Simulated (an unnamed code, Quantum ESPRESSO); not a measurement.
# Screening and band shifts of 2H-NbSSe, 1 layer, part 4 of 6

How does 2H-NbSSe, 1 layer respond to a gate-like field without added charge?

Quantum ESPRESSO 7.5; plane-wave DFT, PBE, GBRV ultrasoft pseudopotentials; geometry and cross-check by the unnamed code with PAW datasets.

So far. Step 6 (Self-consistent run: field 0.1 V/Å): The dipole goes from -0.0127 to 0.0171 e Å, 0.2975 e Å per V/Å. Step 7 (Electrostatic potential): The slope in the vacuum is 0.100 eV/Å for an applied 0.10 V/Å, as it should be.

## 8. Self-consistent run: field 0.2 V/Å

Input file f2.in:

```
&control
  prefix = 'f2'
  outdir = './out'
  pseudo_dir = './pseudo'
  calculation = 'scf'
  tprnfor = .true.
  tefield = .true.
  dipfield = .true.
/
&system
  ibrav = 0
  nat = 3
  ntyp = 3
  ecutwfc = 40
  ecutrho = 200
  occupations = 'smearing'
  smearing = 'fd'
  degauss = 0.004
  edir = 3
  emaxpos = 0.97
  eopreg = 0.04
  eamp = 0.00388938
/
&electrons
  conv_thr = 1e-09
  mixing_beta = 0.4
  electron_maxstep = 120
  mixing_mode = 'plain'
  startingpot = 'file'
/
ATOMIC_SPECIES
  Se  78.9710  se_pbe_v1.uspp.F.UPF
  Nb  92.9064  nb_pbe_v1.uspp.F.UPF
  S   32.0600  s_pbe_v1.4.uspp.F.UPF
CELL_PARAMETERS angstrom
  3.41345763482498 0.00000000000000 0.00000000000000
  -1.70672881741249 2.95614102650038 -0.00000000000000
  0.00000000000000 0.00000000000000 20.46277376840000
ATOMIC_POSITIONS crystal
  Se  0.333333333333 0.666666666667 0.420987369232
  Nb  0.000000000000 -0.000000000000 0.505628344358
  S   0.333333333333 0.666666666667 0.578932710610
K_POINTS automatic
  12 12 1 0 0 0
```

Run with:

```bash
$ cp -r out/f0.save out/f2.save
$ OMP_NUM_THREADS=1 mpirun -n 4 pw.x -nk 4 -in f2.in > f2.out
```

The log of the run:

```text
[banner, memory and clock lines left out]
Program PWSCF v.7.5 starts
[...]
number of electrons       =        25.00
     number of Kohn-Sham states=           17
     kinetic-energy cutoff     =      40.0000  Ry
     charge density cutoff     =     200.0000  Ry
[...]
number of k points=    74  Fermi-Dirac smearing, width (Ry)=  0.0040
[...]
Dense  grid:    66757 G-vectors     FFT dimensions: (  30,  30, 180)
[...]
The initial density is read from file :
[...]
negative rho (up, down):  2.771E-03 0.000E+00
[...]
Starting wfcs are   21 randomized atomic wfcs
[...]
negative rho (up, down):  2.762E-03 0.000E+00
[...]
estimated scf accuracy    <       0.04724320 Ry
[...]
negative rho (up, down):  2.769E-03 0.000E+00
[...]
estimated scf accuracy    <       0.82578856 Ry
[...]
negative rho (up, down):  2.761E-03 0.000E+00
[...]
estimated scf accuracy    <       0.00368620 Ry
[...]
negative rho (up, down):  2.761E-03 0.000E+00
[...]
estimated scf accuracy    <       0.00037734 Ry
[...]
negative rho (up, down):  2.763E-03 0.000E+00
[...]
estimated scf accuracy    <       0.00001265 Ry
[...]
negative rho (up, down):  2.764E-03 0.000E+00
[...]
estimated scf accuracy    <       0.00000793 Ry
[...]
negative rho (up, down):  2.765E-03 0.000E+00
[...]
estimated scf accuracy    <       0.00000089 Ry
[...]
negative rho (up, down):  2.765E-03 0.000E+00
[...]
estimated scf accuracy    <       0.00000042 Ry
[...]
negative rho (up, down):  2.765E-03 0.000E+00
[...]
estimated scf accuracy    <       0.00000001 Ry
[...]
negative rho (up, down):  2.766E-03 0.000E+00
[...]
estimated scf accuracy    <          3.5E-09 Ry
[...]
negative rho (up, down):  2.766E-03 0.000E+00
[...]
Computed dipole along edir(3) :
        Dipole                0.0885 Ry au,          0.2249 Debye
        Dipole field          0.0008 Ry au,
        E field amplitude [Ha a.u.]:  3.8894E-03
        Potential amp.        0.2295 Ry
        Total length         37.1223 bohr
[...]
the Fermi energy is    -1.2287 ev
!    total energy              =    -185.84611913 Ry
     estimated scf accuracy    <          3.3E-10 Ry
     smearing contrib. (-TS)   =      -0.00215539 Ry
     internal energy E=F+TS    =    -185.84396375 Ry
[...]
one-electron contribution =    -905.56715237 Ry
     hartree contribution      =     453.22985783 Ry
     xc contribution           =     -56.55778594 Ry
     ewald contribution        =     323.05173434 Ry
     electric field correction =      -0.00061761 Ry
     convergence has been achieved in  11 iterations
     negative rho (up, down):  2.766E-03 0.000E+00
[...]
Total force =     0.001952     Total SCF correction =     0.000070
[...]
```

Numbers from this step:

* free energy: -2528.5653 eV
* energy at zero smearing: -2528.5506 eV
* Fermi energy: -1.229 eV
* dipole along the normal: 0.04682 e·Å

The dipole goes from -0.0127 to 0.0468 e Å, 0.2975 e Å per V/Å.

## 9. Electrostatic potential

Input file f2.pot.in:

```
&inputpp
  prefix = 'f2'
  outdir = './out'
  filplot = 'f2.pot.dat'
  plot_num = 11
/
```

Run with:

```bash
$ OMP_NUM_THREADS=1 mpirun -n 4 pp.x -in f2.pot.in > f2.pot.out
```

Read from the output:

- slope of the potential above: 0.2000 eV/Å
- upper vacuum line continued to the top atoms, over the Fermi level: 5.654 eV
- slope of the potential below: 0.2000 eV/Å
- lower vacuum line continued to the bottom atoms, over the Fermi level: 5.847 eV

The slope in the vacuum is 0.200 eV/Å for an applied 0.20 V/Å, as it should be.

## 10. Band structure: field 0.2 V/Å

Input file f2.bands.in:

```
&control
  prefix = 'f2.bands'
  outdir = './out'
  pseudo_dir = './pseudo'
  calculation = 'bands'
  tefield = .true.
  dipfield = .true.
/
&system
  ibrav = 0
  nat = 3
  ntyp = 3
  ecutwfc = 40
  ecutrho = 200
  occupations = 'smearing'
  smearing = 'fd'
  degauss = 0.004
  edir = 3
  emaxpos = 0.97
  eopreg = 0.04
  eamp = 0.00388938
  nbnd = 18
/
&electrons
  conv_thr = 1e-07
  mixing_beta = 0.4
  electron_maxstep = 120
  mixing_mode = 'local-TF'
/
ATOMIC_SPECIES
  Se  78.9710  se_pbe_v1.uspp.F.UPF
  Nb  92.9064  nb_pbe_v1.uspp.F.UPF
  S   32.0600  s_pbe_v1.4.uspp.F.UPF
CELL_PARAMETERS angstrom
  3.41345763482498 0.00000000000000 0.00000000000000
  -1.70672881741249 2.95614102650038 -0.00000000000000
  0.00000000000000 0.00000000000000 20.46277376840000
ATOMIC_POSITIONS crystal
  Se  0.333333333333 0.666666666667 0.420987369232
  Nb  0.000000000000 -0.000000000000 0.505628344358
  S   0.333333333333 0.666666666667 0.578932710610
K_POINTS crystal_b
4
  0.0000000000 0.0000000000 0.0000000000 14
  0.5000000000 0.0000000000 0.0000000000 14
  0.3333333333 0.3333333333 0.0000000000 14
  0.0000000000 0.0000000000 0.0000000000 1
```

Run with:

```bash
$ cp -r out/f2.save out/f2.bands.save
$ cp out/f2.xml out/f2.bands.xml
$ OMP_NUM_THREADS=1 mpirun -n 4 pw.x -nk 4 -in f2.bands.in > f2.bands.out
```

The log of the run:

```text
[banner, memory and clock lines left out]
Program PWSCF v.7.5 starts
[citation notice left out]

[...]
bravais-lattice index     =            0
     lattice parameter (alat)  =       6.4505  a.u.
     unit-cell volume          =    1393.4159 (a.u.)^3
     number of atoms/cell      =            3
     number of atomic types    =            3
     number of electrons       =        25.00
     number of Kohn-Sham states=           18
     kinetic-energy cutoff     =      40.0000  Ry
     charge density cutoff     =     200.0000  Ry
     Exchange-correlation=  SLA  PW   PBX  PBC
                           (   1   4   3   4   0   0   0)

[...]
PseudoPot. # 1 for Se read from file:
     ./pseudo/se_pbe_v1.uspp.F.UPF
     Pseudo is Ultrasoft + core correction, Zval =  6.0
     Generated by new atomic code, or converted to UPF format
     Using radial grid of  877 points,  6 beta functions with:
                l(1) =   0
                l(2) =   0
                l(3) =   1
                l(4) =   1
                l(5) =   2
                l(6) =   2
     Q(r) pseudized with  8 coefficients,  rinner =    1.300   1.300   1.300
                                                       1.300   1.300

     PseudoPot. # 2 for Nb read from file:
     ./pseudo/nb_pbe_v1.uspp.F.UPF
     Pseudo is Ultrasoft + core correction, Zval = 13.0
     Generated by new atomic code, or converted to UPF format
     Using radial grid of  887 points,  6 beta functions with:
                l(1) =   0
                l(2) =   0
                l(3) =   1
                l(4) =   1
                l(5) =   2
                l(6) =   2
     Q(r) pseudized with  6 coefficients,  rinner =    1.000   1.000   1.000
                                                       1.000   1.000

     PseudoPot. # 3 for S  read from file:
     ./pseudo/s_pbe_v1.4.uspp.F.UPF
     Pseudo is Ultrasoft + core correction, Zval =  6.0
     Generated by new atomic code, or converted to UPF format
     Using radial grid of  907 points,  6 beta functions with:
                l(1) =   0
                l(2) =   0
                l(3) =   1
                l(4) =   1
                l(5) =   2
                l(6) =   2
     Q(r) pseudized with  8 coefficients,  rinner =    1.300   1.300   1.300
                                                       1.300   1.300

     atomic species   valence    mass     pseudopotential
     Se                6.00    78.97100     Se( 1.00)
     Nb               13.00    92.90640     Nb( 1.00)
     S                 6.00    32.06000     S ( 1.00)

     No symmetry found

[...]
number of k points=    43  Fermi-Dirac smearing, width (Ry)=  0.0040
[...]
Dense  grid:    66757 G-vectors     FFT dimensions: (  30,  30, 180)

     Smooth grid:    47489 G-vectors     FFT dimensions: (  25,  25, 160)

     The potential is recalculated from file :
     ./out/f2.bands.save/charge-density

     negative rho (up, down):  2.766E-03 0.000E+00

     Adding external electric field

     Computed dipole along edir(3) :
        Dipole                0.0885 Ry au,          0.2249 Debye
        Dipole field          0.0008 Ry au,

        E field amplitude [Ha a.u.]:  3.8894E-03
        Potential amp.        0.2295 Ry
        Total length         37.1223 bohr

     Starting wfcs are   21 randomized atomic wfcs

     Band Structure Calculation
     Davidson diagonalization with overlap

     ethr =  4.00E-10,  avg # of iterations = 53.1

     End of band structure calculation

          k = 0.0000 0.0000 0.0000 (  6017 PWs)   bands (ev):

   -56.2783 -32.3643 -32.2305 -32.2305 -14.7978 -13.6628  -6.1740  -3.5977
    -3.5977  -2.6873  -2.1394  -2.1394  -0.3863   1.6942   1.6942   1.9135
     1.9135   2.9008

          k = 0.0357 0.0206 0.0000 (  6021 PWs)   bands (ev):

   -56.2780 -32.3636 -32.2343 -32.2314 -14.7827 -13.6571  -6.1550  -3.6463
    -3.5880  -2.7261  -2.1619  -2.1283  -0.4009   1.6602   1.7265   1.8666
     1.8966   2.9294

[...]
```

Band numbers count within the set of bands kept for display. The electronic bands at the labelled points (eV, zero at the Fermi level; # counts the bands kept):

```csv
point,#3,#4,#5,#6,#7,#8,#9,#10
Γ,-2.37,-1.46,-0.91,-0.91,0.84,2.92,2.92,3.14
halfway,-2.85,-2.30,-1.23,-1.12,-0.01,2.46,2.65,3.22
M,-3.50,-2.73,-1.43,-0.85,-0.15,2.67,3.03,3.89
halfway,-3.43,-2.70,-2.04,-1.46,0.17,2.44,3.31,3.91
K,-3.51,-3.22,-2.48,-1.65,0.48,1.95,3.58,3.80
halfway,-3.06,-2.63,-1.61,-0.90,-0.08,2.28,2.74,3.12
Γ,-2.37,-1.46,-0.91,-0.91,0.84,2.92,2.92,3.14
```

Upper empty bands that drop with the field can be states of the vacuum, held by the sawtooth; they depend on the cell's width.

## 11. SCF with pw.x: field 0.4 V/Å

f3.in is the input of step 8 with these lines changed:

```diff
@@ -1,3 +1,3 @@
 &control
-  prefix = 'f2'
+  prefix = 'f3'
   outdir = './out'
@@ -21,3 +21,3 @@
   eopreg = 0.04
-  eamp = 0.00388938
+  eamp = 0.00777876
 /
```

Run with:

```bash
$ cp -r out/f0.save out/f3.save
$ OMP_NUM_THREADS=1 mpirun -n 4 pw.x -nk 4 -in f3.in > f3.out
```

The log of the run:

```text
[banner, memory and clock lines left out]
Program PWSCF v.7.5 starts
[...]
number of electrons       =        25.00
     number of Kohn-Sham states=           17
     kinetic-energy cutoff     =      40.0000  Ry
     charge density cutoff     =     200.0000  Ry
[...]
number of k points=    74  Fermi-Dirac smearing, width (Ry)=  0.0040
[...]
Dense  grid:    66757 G-vectors     FFT dimensions: (  30,  30, 180)
[...]
The initial density is read from file :
[...]
negative rho (up, down):  2.771E-03 0.000E+00
[...]
Starting wfcs are   21 randomized atomic wfcs
[...]
negative rho (up, down):  2.732E-03 0.000E+00
[...]
estimated scf accuracy    <       0.18671518 Ry
[...]
negative rho (up, down):  2.749E-03 0.000E+00
[...]
estimated scf accuracy    <       3.62094680 Ry
[...]
negative rho (up, down):  2.725E-03 0.000E+00
[...]
estimated scf accuracy    <       0.03744133 Ry
[...]
negative rho (up, down):  2.728E-03 0.000E+00
[...]
estimated scf accuracy    <       0.00448668 Ry
[...]
negative rho (up, down):  2.735E-03 0.000E+00
[...]
estimated scf accuracy    <       0.00044530 Ry
[...]
negative rho (up, down):  2.744E-03 0.000E+00
[...]
estimated scf accuracy    <       0.00019431 Ry
[...]
negative rho (up, down):  2.748E-03 0.000E+00
[...]
estimated scf accuracy    <       0.00002078 Ry
[...]
negative rho (up, down):  2.750E-03 0.000E+00
[...]
estimated scf accuracy    <       0.00000342 Ry
[...]
negative rho (up, down):  2.752E-03 0.000E+00
[...]
estimated scf accuracy    <       0.00000140 Ry
[...]
negative rho (up, down):  2.753E-03 0.000E+00
[...]
estimated scf accuracy    <       0.00000006 Ry
[...]
negative rho (up, down):  2.753E-03 0.000E+00
[...]
estimated scf accuracy    <          7.0E-09 Ry
[...]
negative rho (up, down):  2.753E-03 0.000E+00
[...]
estimated scf accuracy    <          1.5E-09 Ry
[...]
negative rho (up, down):  2.753E-03 0.000E+00
[...]
Computed dipole along edir(3) :
        Dipole                0.2012 Ry au,          0.5113 Debye
        Dipole field          0.0018 Ry au,
        E field amplitude [Ha a.u.]:  7.7788E-03
        Potential amp.        0.4428 Ry
        Total length         37.1223 bohr
[...]
the Fermi energy is    -1.2103 ev
!    total energy              =    -185.84724558 Ry
     estimated scf accuracy    <          2.8E-11 Ry
     smearing contrib. (-TS)   =      -0.00216578 Ry
     internal energy E=F+TS    =    -185.84507980 Ry
[...]
one-electron contribution =    -905.52400577 Ry
     hartree contribution      =     453.18701315 Ry
     xc contribution           =     -56.55705687 Ry
     ewald contribution        =     323.05173434 Ry
     electric field correction =      -0.00276465 Ry
     convergence has been achieved in  13 iterations
     negative rho (up, down):  2.753E-03 0.000E+00
[...]
Total force =     0.003633     Total SCF correction =     0.000020
[...]
```

This step gave:

| Property | Result |
| --- | --- |
| free energy | -2528.5806 eV |
| energy at zero smearing | -2528.5659 eV |
| Fermi energy | -1.210 eV |
| dipole along the normal | 0.1064 e·Å |

The dipole goes from -0.0127 to 0.1064 e Å, 0.2978 e Å per V/Å.

## 12. Electrostatic potential

Input file f3.pot.in:

```
&inputpp
  prefix = 'f3'
  outdir = './out'
  filplot = 'f3.pot.dat'
  plot_num = 11
/
```

Run with:

```bash
$ OMP_NUM_THREADS=1 mpirun -n 4 pp.x -in f3.pot.in > f3.pot.out
```

Numbers from this step:

```
slope of the potential above                                          : 0.4000 eV/Å
upper vacuum line continued to the top atoms, over the Fermi level    : 5.461 eV
slope of the potential below                                          : 0.3999 eV/Å
lower vacuum line continued to the bottom atoms, over the Fermi level : 6.077 eV
```

The slope in the vacuum is 0.400 eV/Å for an applied 0.40 V/Å, as it should be.

Each curve counts from the Fermi level of its own run.

The potential energy (potential at 0 V/Å) oscillates, so the rows of the table below give means over windows of 1 Å about each position, cut where the curve ends. Its maxima inside the range that stand out by 2 % of the span (Å: eV): 9.4: -3.92, 11.3: -6.05. Its minima: 8.6: -14.4, 10.3: -23.8, 11.8: -11.2.

The runs together. The potential energy by z; means over each step:

```csv
z (Å),potential at 0 V/Å (eV),potential at 0.1 V/Å (eV),potential at 0.2 V/Å (eV),potential at 0.4 V/Å (eV)
0,5.64,4.99,4.35,3.07
1,5.62,4.97,4.32,3.03
2,5.62,5.07,4.52,3.43
3,5.62,5.17,4.72,3.83
4,5.62,5.27,4.92,4.23
5,5.62,5.37,5.12,4.63
6,5.59,5.44,5.29,4.99
7,5.05,4.99,4.92,4.80
8,-3.59,-3.60,-3.62,-3.65
9,-9.39,-9.40,-9.40,-9.41
10,-15.6,-15.6,-15.6,-15.6
11,-11.1,-11.1,-11.1,-11.1
12,-7.69,-7.69,-7.68,-7.67
13,4.13,4.17,4.21,4.29
14,5.78,5.90,6.02,6.26
15,5.85,6.06,6.28,6.72
16,5.85,6.17,6.48,7.12
17,5.85,6.27,6.69,7.52
18,5.85,6.37,6.89,7.92
19,5.85,6.47,7.09,8.32
20,5.81,6.24,6.68,7.55
```

## 13. Band structure: field 0.4 V/Å

f3.bands.in is the input of step 10 with these lines changed:

```diff
@@ -1,3 +1,3 @@
 &control
-  prefix = 'f2.bands'
+  prefix = 'f3.bands'
   outdir = './out'
@@ -20,3 +20,3 @@
   eopreg = 0.04
-  eamp = 0.00388938
+  eamp = 0.00777876
   nbnd = 18
```

Run with:

```bash
$ cp -r out/f3.save out/f3.bands.save
$ cp out/f3.xml out/f3.bands.xml
$ OMP_NUM_THREADS=1 mpirun -n 4 pw.x -nk 4 -in f3.bands.in > f3.bands.out
```

The log of the run:

```text
[banner, memory and clock lines left out]
Program PWSCF v.7.5 starts
[citation notice left out]

[...]
bravais-lattice index     =            0
     lattice parameter (alat)  =       6.4505  a.u.
     unit-cell volume          =    1393.4159 (a.u.)^3
     number of atoms/cell      =            3
     number of atomic types    =            3
     number of electrons       =        25.00
     number of Kohn-Sham states=           18
     kinetic-energy cutoff     =      40.0000  Ry
     charge density cutoff     =     200.0000  Ry
     Exchange-correlation=  SLA  PW   PBX  PBC
                           (   1   4   3   4   0   0   0)

[...]
PseudoPot. # 1 for Se read from file:
     ./pseudo/se_pbe_v1.uspp.F.UPF
     Pseudo is Ultrasoft + core correction, Zval =  6.0
     Generated by new atomic code, or converted to UPF format
     Using radial grid of  877 points,  6 beta functions with:
                l(1) =   0
                l(2) =   0
                l(3) =   1
                l(4) =   1
                l(5) =   2
                l(6) =   2
     Q(r) pseudized with  8 coefficients,  rinner =    1.300   1.300   1.300
                                                       1.300   1.300

     PseudoPot. # 2 for Nb read from file:
     ./pseudo/nb_pbe_v1.uspp.F.UPF
     Pseudo is Ultrasoft + core correction, Zval = 13.0
     Generated by new atomic code, or converted to UPF format
     Using radial grid of  887 points,  6 beta functions with:
                l(1) =   0
                l(2) =   0
                l(3) =   1
                l(4) =   1
                l(5) =   2
                l(6) =   2
     Q(r) pseudized with  6 coefficients,  rinner =    1.000   1.000   1.000
                                                       1.000   1.000

     PseudoPot. # 3 for S  read from file:
     ./pseudo/s_pbe_v1.4.uspp.F.UPF
     Pseudo is Ultrasoft + core correction, Zval =  6.0
     Generated by new atomic code, or converted to UPF format
     Using radial grid of  907 points,  6 beta functions with:
                l(1) =   0
                l(2) =   0
                l(3) =   1
                l(4) =   1
                l(5) =   2
                l(6) =   2
     Q(r) pseudized with  8 coefficients,  rinner =    1.300   1.300   1.300
                                                       1.300   1.300

     atomic species   valence    mass     pseudopotential
     Se                6.00    78.97100     Se( 1.00)
     Nb               13.00    92.90640     Nb( 1.00)
     S                 6.00    32.06000     S ( 1.00)

     No symmetry found

[...]
number of k points=    43  Fermi-Dirac smearing, width (Ry)=  0.0040
[...]
Dense  grid:    66757 G-vectors     FFT dimensions: (  30,  30, 180)

     Smooth grid:    47489 G-vectors     FFT dimensions: (  25,  25, 160)

     The potential is recalculated from file :
     ./out/f3.bands.save/charge-density

     negative rho (up, down):  2.753E-03 0.000E+00

     Adding external electric field

     Computed dipole along edir(3) :
        Dipole                0.2012 Ry au,          0.5113 Debye
        Dipole field          0.0018 Ry au,

        E field amplitude [Ha a.u.]:  7.7788E-03
        Potential amp.        0.4428 Ry
        Total length         37.1223 bohr

     Starting wfcs are   21 randomized atomic wfcs

     Band Structure Calculation
     Davidson diagonalization with overlap

     ethr =  4.00E-10,  avg # of iterations = 52.6

     End of band structure calculation

          k = 0.0000 0.0000 0.0000 (  6017 PWs)   bands (ev):

   -56.2625 -32.3487 -32.2146 -32.2146 -14.7856 -13.6452  -6.1561  -3.5774
    -3.5774  -2.6858  -2.1271  -2.1271  -0.3602   1.7089   1.7089   1.9289
     1.9289   2.0883

          k = 0.0357 0.0206 0.0000 (  6021 PWs)   bands (ev):

   -56.2622 -32.3479 -32.2184 -32.2154 -14.7705 -13.6395  -6.1371  -3.6260
    -3.5676  -2.7230  -2.1497  -2.1175  -0.3750   1.6721   1.7406   1.8812
     1.9126   2.1154

[...]
```

Band numbers count within the set of bands kept for display. The electronic bands at the labelled points (eV, zero at the Fermi level; # counts the bands kept):

```csv
point,#3,#4,#5,#6,#7,#8,#9,#10
Γ,-2.37,-1.48,-0.92,-0.92,0.85,2.92,2.92,3.14
halfway,-2.85,-2.30,-1.24,-1.13,0.00,2.44,2.64,3.24
M,-3.49,-2.73,-1.44,-0.86,-0.15,2.67,3.03,3.88
halfway,-3.43,-2.70,-2.05,-1.47,0.16,2.44,3.31,3.91
K,-3.52,-3.22,-2.49,-1.65,0.47,1.94,3.57,3.79
halfway,-3.07,-2.63,-1.62,-0.91,-0.08,2.27,2.74,3.13
Γ,-2.37,-1.48,-0.92,-0.92,0.85,2.92,2.92,3.14
```

Upper empty bands that drop with the field can be states of the vacuum, held by the sawtooth; they depend on the cell's width.

[end of part 4 of 6]

[Logs are printed without paths, hosts, clocks, repeated set-up lines and the standing remarks that a program may print on its own settings, such as how far it seeks lower states.]

[Hosts, paths, dates, database ids (printed as entryN), source tags and the programs' standing remarks are cut or masked in the printed files.]

[Maps of the electrostatic potential energy from the unnamed code leave out the sawtooth potential of an applied field or a dipole correction, so their vacuum need not be flat; planar profiles and work functions include it.]
